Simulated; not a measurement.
## Hubbard U and Hund's J across 1T sheet with Se

How do U, J and the bare interaction change with metal and anion across 1T sheet with Se, for one kind of target window (d + anion p)?

Gaps and energies not marked as measured are computed: unnamed code, constrained RPA on non-magnetic parents, plane waves, PAW.

## (1) Method

The program's search for lower electronic states was switched off, so nothing shows that the parent states are the lowest. For each crystal the target bands are projected on local orbitals, and the static interaction is screened in the RPA by all transitions but those within the target. U, U′ and J are Kanamori means over the shell.

The input for TiSe2 (1T sheet):

```yaml
crystal:
  lattice:
    - [0.0, 2.50360319, 2.50360319]
    - [2.50360319, -2.50360319, 0.0]
    - [17.15388013, 17.15388013, -17.15388013]
  atoms:
    - { symbol: Ti, position: [0.0, 0.0, 0.318997104] }
    - { symbol: Se, position: [0.3333333333, 0.6666666667, 0.3710382025] }
    - { symbol: Se, position: [0.6666666667, 0.3333333333, 0.2669560056] }
  periodic: [true, true, false]
kpoints:
  mp_grid: { grid: [12, 12, 1] }
hamiltonian:
  xc: pbe
scf:
  occupations: { method: gaussian, width: 0.08 }
  n_extra_bands: 19
  max_iter: 150
  lower_state_search: "off"
output:
  crpa:
    kmesh: [6, 6, 1]
    target_bands: [v6, c5]
    projections: [{ species: Ti, l: d, shell: 3 }, { species: Se, l: p, shell: 4 }]
  local_orbitals:
    kmesh: [12, 12, 1]
    orbitals: [{ species: Ti, l: d, shell: 3 }, { species: Se, l: p, shell: 4 }]
    window: { bands: [v6, c5] }
    seedname: lo
```

## (2) The series

```
         crystal  shell  start  response mesh  electrons in window  width W (eV)  bare V (eV)  U (eV)  J (eV)   U/V  U/W     time
TiSe2 (1T sheet)   Ti d    PBE          6×6×1                 12.0          8.58        16.91    9.45    0.47  0.56  1.1   13 min
 VSe2 (1T sheet)    V d    PBE          6×6×1                 13.0          9.15        18.23    9.07    0.51  0.50  1.0  4.2 min
FeSe2 (1T sheet)   Fe d    PBE          6×6×1                 16.0          9.03        22.39    8.75    0.63  0.39  1.0  6.7 min
NiSe2 (1T sheet)   Ni d    LDA          6×6×1                 18.0          8.43        25.45    9.04    0.72  0.36  1.1   15 min
CuSe2 (1T sheet)   Cu d    PBE          6×6×1                 19.0          7.33        27.45    9.80    0.79  0.36  1.3  9.5 min
TcSe2 (1T sheet)   Tc d    LDA          6×6×1                 15.0         10.90        14.40    6.47    0.40  0.45  0.6   12 min
RuSe2 (1T sheet)   Ru d    LDA          6×6×1                 16.0          9.67        15.40    6.89    0.44  0.45  0.7   14 min
RhSe2 (1T sheet)   Rh d    LDA          6×6×1                 17.0          9.27        16.41    7.10    0.47  0.43  0.8   16 min
ReSe2 (1T sheet)   Re d    PBE          6×6×1                 15.0         10.89        13.05    5.88    0.37  0.45  0.5   11 min
IrSe2 (1T sheet)   Ir d    PBE          6×6×1                 17.0          9.66        14.66    6.32    0.42  0.43  0.7   18 min
```

## (3) Summary of results

```json
{
 "TiSe2 (1T sheet)": "U 9.45 eV, J 0.47 eV",
 "VSe2 (1T sheet)": "U 9.07 eV, J 0.51 eV",
 "FeSe2 (1T sheet)": "U 8.75 eV, J 0.63 eV",
 "NiSe2 (1T sheet)": "U 9.04 eV, J 0.72 eV",
 "CuSe2 (1T sheet)": "U 9.80 eV, J 0.79 eV",
 "TcSe2 (1T sheet)": "U 6.47 eV, J 0.40 eV",
 "RuSe2 (1T sheet)": "U 6.89 eV, J 0.44 eV",
 "RhSe2 (1T sheet)": "U 7.10 eV, J 0.47 eV",
 "ReSe2 (1T sheet)": "U 5.88 eV, J 0.37 eV",
 "IrSe2 (1T sheet)": "U 6.32 eV, J 0.42 eV"
}
```

In words: U runs from 5.88 eV (ReSe2 (1T sheet)) to 9.80 eV (CuSe2 (1T sheet)), and the share of the bare interaction that survives from 36 to 56 %. By row, the means over the first table are V 22.1 and J 0.62 eV (3d, 5 crystals), V 15.4 and J 0.44 eV (4d, 3 crystals) and V 13.9 and J 0.40 eV (5d, 2 crystals). The rows hold different fillings, which move V as well. Still, both heavier rows lie under 3d, whose shell is the most compact. Along the 3d row with Se the bare V rises as the shell contracts, and U does not follow V: screening varies with filling and with the bands left outside the window. Along the 4d row with Se the bare V rises as the shell contracts, and U follows V. J keeps 79 % of its bare value on average, far more than U does. The parent state is non-magnetic and the interaction static (zero frequency); U depends on the window and the orbitals, so it belongs to this model alone. Cells that were relaxed were relaxed without spin, which shrinks those whose real ions carry large moments. Spin-orbit coupling, which is strong for atoms this heavy, is left out.

Wall times in the study that this comes from, which may hold more runs than are used here (3 atoms), on shared hosts:

| run | level | formula | k-mesh | cutoff | screening k-mesh | empty bands | hardware | runs | wall time |
| --- | --- | --- | --- | --- | --- | --- | --- | --- | --- |
| cell relaxation | LDA | NiSe2 | 9×9×1 | 420 eV | – | – | 4 threads of Arm Neoverse V2 | 1 | 11 s |
| SCF and bands | LDA | NiSe2 | 12×12×1 | 420 eV | – | – | 4 threads of Arm Neoverse V2 | 1 | 8.6 s |
| SCF and constrained RPA | LDA | NiSe2 | 12×12×1 | 420 eV | 3×3×1 to 6×6×1 | – | 4 threads of Arm Neoverse V2 | 4 | 68 s to 15 min each |
| SCF and constrained RPA (altered settings) | LDA | NiSe2 | 12×12×1 | 420 eV | 6×6×1 | 50 | 4 threads of Arm Neoverse V2 | 2 | 33 to 47 s each |
| cell relaxation | PBE | various | 6×6×1 to 9×9×1 | 420 eV | – | – | 8 threads of Arm Neoverse V2 | 4 | 4 to 6.8 s each |
| SCF and bands | PBE | various | 6×6×1 to 12×12×1 | 420 eV | – | – | 8 threads of Arm Neoverse V2 | 5 | 4 to 5.4 s each |
| SCF and constrained RPA | PBE | various | 6×6×1 to 12×12×1 | 420 eV to 844 eV | 3×3×1 to 9×9×1 | – | 8 threads of Arm Neoverse V2 | 25 | 31 s to 13 min each |
| cell relaxation | LDA | RhSe2; TcSe2; RuSe2 | 6×6×1 | 420 eV to 500 eV | – | – | 4 threads of Arm Neoverse V1 | 3 | 8.2 to 17 s each |
| SCF and bands | LDA | RhSe2; TcSe2; RuSe2 | 12×12×1 | 420 eV to 500 eV | – | – | 4 threads of Arm Neoverse V1 | 3 | 11 to 13 s each |
| SCF and constrained RPA | LDA | various | 6×6×1 to 12×12×1 | 420 eV to 580 eV | 3×3×1 to 6×6×1 | – | 4 threads of Arm Neoverse V1 | 18 | 76 s to 16 min each |
| SCF and constrained RPA (altered settings) | LDA | RhSe2; TcSe2; RuSe2 | 12×12×1 | 420 eV to 500 eV | 1×1×1 to 6×6×1 | various | 4 threads of Arm Neoverse V1 | 4 | 24 to 95 s each |
| SCF and constrained RPA (altered settings) | PBE | CuSe2; IrSe2 | 6×6×1 to 12×12×1 | 420 eV | 1×1×1 to 6×6×1 | various | 8 threads of Arm Neoverse V2 | 6 | 11 to 25 s each |
| SCF and constrained RPA | r2SCAN | CuSe2 | 9×9×1 to 12×12×1 | 500 eV | 6×6×1 | – | 8 threads of Arm Neoverse V2 | 2 | 18 to 20 min each |
| SCF and bands | PBE | IrSe2; ReSe2; TiSe2 | 6×6×1 to 12×12×1 | 420 eV | – | – | 4 threads of Arm Neoverse V1 | 3 | 9.4 to 12 s each |
| SCF and constrained RPA | PBE | IrSe2; ReSe2; TiSe2 | 6×6×1 to 12×12×1 | 420 eV | 3×3×1 to 6×6×1 | – | 4 threads of Arm Neoverse V1 | 14 | 66 s to 18 min each |
| SCF and constrained RPA (altered settings) | PBE | IrSe2; ReSe2; TiSe2 | 6×6×1 to 12×12×1 | 420 eV | 6×6×1 | 44 to 50 | 4 threads of Arm Neoverse V1 | 5 | 33 to 54 s each |
| SCF and constrained RPA | LDA | IrSe2 | 6×6×1 | 420 eV | 6×6×1 | – | 8 threads of Arm Neoverse V2 | 1 | 5.2 min |
| cell relaxation | PBE | ReSe2; TiSe2 | 6×6×1 to 9×9×1 | 420 eV | – | – | 4 threads of Arm Neoverse V1 | 2 | 9 to 17 s each |
| SCF and constrained RPA | r2SCAN | RuSe2 | 12×12×1 | 500 eV | 6×6×1 | – | 4 threads of Arm Neoverse V1 | 1 | 20 min |

[Logs are printed without paths, hosts, clocks, repeated set-up lines and the standing remarks that a program may print on its own settings, such as how far it seeks lower states.]

[Hosts, paths, dates, database ids (printed as entryN), source tags and the programs' standing remarks are cut or masked in the printed files.]
